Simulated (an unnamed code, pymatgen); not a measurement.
## Powder patterns of NaMg₄As₃ with pymatgen

Aim: the powder lines of NaMg4As3, from the structure by a short script. A made-up structure: cell and coordinates come from a PBE relaxation of a made-up starting structure.

Library: pymatgen 2026.9.24; kinematic powder X-ray diffraction, neutral independent atoms without anomalous dispersion, Lorentz-polarisation factor of an unpolarised beam without monochromator. For the neutron runs: kinematic powder neutron diffraction, constant wavelength, bound coherent scattering lengths of natural elements, Lorentz factor 1/(sin² θ cos θ), nuclear scattering alone.

## Run 1: X-rays of λ = 0.5 Å

File sample.cif:

```cif
data_sample
_cell_length_a 4.41541
_cell_length_b 4.41541
_cell_length_c 33.68731
_cell_angle_alpha 90.0000
_cell_angle_beta 90.0000
_cell_angle_gamma 120.0000
_space_group_name_H-M_alt 'R-3m'
_space_group_IT_number 166
loop_
_space_group_symop_operation_xyz
  'x,y,z'
  '-x,-y,-z'
  '-y,x-y,z'
  'y,-x+y,-z'
  '-x+y,-x,z'
  'x-y,x,-z'
  'y,x,-z'
  '-y,-x,z'
  'x-y,-y,-z'
  '-x+y,y,z'
  '-x,-x+y,-z'
  'x,x-y,z'
  'x+666667/1000000,y+333333/1000000,z+333333/1000000'
  '-x+666667/1000000,-y+333333/1000000,-z+333333/1000000'
  '-y+666667/1000000,x-y+333333/1000000,z+333333/1000000'
  'y+666667/1000000,-x+y+333333/1000000,-z+333333/1000000'
  '-x+y+666667/1000000,-x+333333/1000000,z+333333/1000000'
  'x-y+666667/1000000,x+333333/1000000,-z+333333/1000000'
  'y+666667/1000000,x+333333/1000000,-z+333333/1000000'
  '-y+666667/1000000,-x+333333/1000000,z+333333/1000000'
  'x-y+666667/1000000,-y+333333/1000000,-z+333333/1000000'
  '-x+y+666667/1000000,y+333333/1000000,z+333333/1000000'
  '-x+666667/1000000,-x+y+333333/1000000,-z+333333/1000000'
  'x+666667/1000000,x-y+333333/1000000,z+333333/1000000'
  'x+333333/1000000,y+666667/1000000,z+666667/1000000'
  '-x+333333/1000000,-y+666667/1000000,-z+666667/1000000'
  '-y+333333/1000000,x-y+666667/1000000,z+666667/1000000'
  'y+333333/1000000,-x+y+666667/1000000,-z+666667/1000000'
  '-x+y+333333/1000000,-x+666667/1000000,z+666667/1000000'
  'x-y+333333/1000000,x+666667/1000000,-z+666667/1000000'
  'y+333333/1000000,x+666667/1000000,-z+666667/1000000'
  '-y+333333/1000000,-x+666667/1000000,z+666667/1000000'
  'x-y+333333/1000000,-y+666667/1000000,-z+666667/1000000'
  '-x+y+333333/1000000,y+666667/1000000,z+666667/1000000'
  '-x+333333/1000000,-x+y+666667/1000000,-z+666667/1000000'
  'x+333333/1000000,x-y+666667/1000000,z+666667/1000000'
loop_
_atom_site_label
_atom_site_type_symbol
_atom_site_fract_x
_atom_site_fract_y
_atom_site_fract_z
_atom_site_occupancy
  As1 As 0.000000 0.000000 0.000000 1
  As2 As 0.000000 0.000000 0.77664 1
  Mg1 Mg 0.000000 0.000000 0.69997 1
  Mg2 Mg 0.000000 0.000000 0.90588 1
  Na1 Na 0.666667 0.333333 0.833333 1
```

Contents of run.py:

```python
from pymatgen.analysis.diffraction.xrd import XRDCalculator
from pymatgen.core import Structure

s = Structure.from_file("sample.cif")
print(s.composition.formula, "|", len(s), "sites | density %.3f g/cm^3" % s.density)
calc = XRDCalculator(wavelength=0.5, debye_waller_factors={"As": 0.68, "Mg": 1.02, "Na": 0.92})
pat = calc.get_pattern(s, two_theta_range=(1, 18))
print("2theta      d       I   hkl x multiplicity")
for tt, d, i, hkls in zip(pat.x, pat.d_hkls, pat.y, pat.hkls):
    if i >= 1:
        print("%7.3f %7.4f %7.2f  " % (tt, d, i) + " ".join("(" + " ".join(map(str, h["hkl"])) + ")x%d" % h["multiplicity"] for h in hkls))
```

```console
$ python run.py
```

```text
Na3 Mg12 As9 | 24 sites | density 3.021 g/cm^3
2theta      d       I   hkl x multiplicity
  2.551 11.2291    1.39  (0 0 0 3)x2
  7.545  3.7995   33.85  (1 0 -1 1)x12
  7.659  3.7430   47.60  (0 0 0 9)x2
  7.688  3.7290   12.82  (1 0 -1 2)x12
  8.235  3.4818  100.00  (1 0 -1 4)x12
  8.623  3.3256    9.31  (1 0 -1 5)x12
  9.580  2.9938    9.61  (1 0 -1 7)x12
 10.133  2.8308   13.47  (1 0 -1 8)x12
 11.352  2.5277   49.32  (1 0 -1 10)x12
 12.007  2.3904    3.52  (1 0 -1 11)x12
 12.783  2.2458    4.39  (0 0 0 15)x2
 13.004  2.2077   92.55  (2 -1 -1 0)x6
 13.385  2.1452   35.32  (1 0 -1 13)x12
 14.102  2.0366   23.92  (1 0 -1 14)x12
 15.051  1.9089    5.29  (2 0 -2 1)x12
 15.109  1.9016   46.06  (2 -1 -1 9)x12
 15.124  1.8997    2.08  (2 0 -2 2)x12
 15.353  1.8715    5.79  (0 0 0 18)x2
 15.411  1.8645   18.07  (2 0 -2 4)x12
 15.581  1.8444    2.20  (1 0 -1 16)x12
 15.624  1.8393    2.10  (2 0 -2 5)x12
 16.177  1.7768    2.17  (2 0 -2 7)x12
 16.338  1.7594    3.64  (1 0 -1 17)x12
 16.513  1.7409    3.38  (2 0 -2 8)x12
 17.294  1.6628   13.86  (2 0 -2 10)x12
 17.735  1.6218    1.10  (2 0 -2 11)x12
```

It took 1.4 s on 4 threads of Arm Neoverse V1, on a shared host, peak memory 0.16 GiB.

26 lines are printed; the strongest is 104 at 8.23° (d = 3.482 Å).

## Run 2: neutrons of λ = 1.909 Å

Contents of run.py:

```python
from pymatgen.analysis.diffraction.neutron import NDCalculator
from pymatgen.core import Lattice, Structure

s = Structure.from_spacegroup(
    "R-3m", Lattice.hexagonal(4.41541, 33.68731),
    ["As", "As", "Mg", "Mg", "Na"],
    [[0, 0, 0],
     [0, 0, 0.77664],
     [0, 0, 0.69997],
     [0, 0, 0.90588],
     [2/3, 1/3, 0.83333]], tol=1e-3)
print(s.composition.formula, "|", len(s), "sites | density %.3f g/cm^3" % s.density)
calc = NDCalculator(wavelength=1.909, debye_waller_factors={"As": 1.2, "Mg": 1.72, "Na": 1.78})
pat = calc.get_pattern(s, two_theta_range=(0, 60))
rows = sorted(zip(pat.y, pat.x, pat.d_hkls, pat.hkls), key=lambda r: -r[0])[:25]
print("the strongest lines\n     I   2theta       d  hkl")
for i, tt, d, hkls in rows:
    print("%6.1f %8.3f %7.4f  " % (i, tt, d) + " ".join("(" + " ".join(map(str, h["hkl"])) + ")x%d" % h["multiplicity"] for h in hkls))
```

```console
$ python run.py
```

```text
Na3 Mg12 As9 | 24 sites | density 3.021 g/cm^3
the strongest lines
     I   2theta       d  hkl
 100.0   51.234  2.2077  (2 -1 -1 0)x6
  68.2   44.372  2.5277  (1 0 -1 10)x12
  33.6   31.822  3.4818  (1 0 -1 4)x12
  28.0   52.841  2.1452  (1 0 -1 13)x12
  17.8   29.548  3.7430  (0 0 0 9)x2
  17.6   29.099  3.7995  (1 0 -1 1)x12
  14.4   55.897  2.0366  (1 0 -1 14)x12
  10.3   50.303  2.2458  (0 0 0 15)x2
   8.1   33.359  3.3256  (1 0 -1 5)x12
   6.9   29.662  3.7290  (1 0 -1 2)x12
   4.4    9.752 11.2291  (0 0 0 3)x2
   3.8   37.183  2.9938  (1 0 -1 7)x12
   1.9   39.410  2.8308  (1 0 -1 8)x12
   1.3   19.576  5.6146  (0 0 0 6)x2
   1.0   55.365  2.0546  (2 -1 -1 6)x12
   0.9   52.288  2.1662  (2 -1 -1 3)x12
   0.4   47.070  2.3904  (1 0 -1 11)x12
   0.3   39.755  2.8073  (0 0 0 12)x2
```

Time and hardware: 1.4 s on 4 threads of Arm Neoverse V1, on a shared host, peak memory 0.16 GiB.

18 lines are printed; the strongest is 110 at 51.23° (d = 2.208 Å).

**Reading.** The cell of run 1 is trigonal, R-3m. All indices obey -h+k+l=3n, so the lattice is rhombohedrally centred (R). The space group sets no further condition on zones or rows. Absences alone leave R3, R-3, R32, R3m and R-3m; intensities must choose among them. pymatgen writes hexagonal indices with four numbers and prints one member of each family of equal d, which need not be the member that the centring allows; its multiplicities count absent members too.

[Logs are printed without paths, hosts, clocks, repeated set-up lines and the standing remarks that a program may print on its own settings, such as how far it seeks lower states.]

[A formula made up here can match a known compound.]
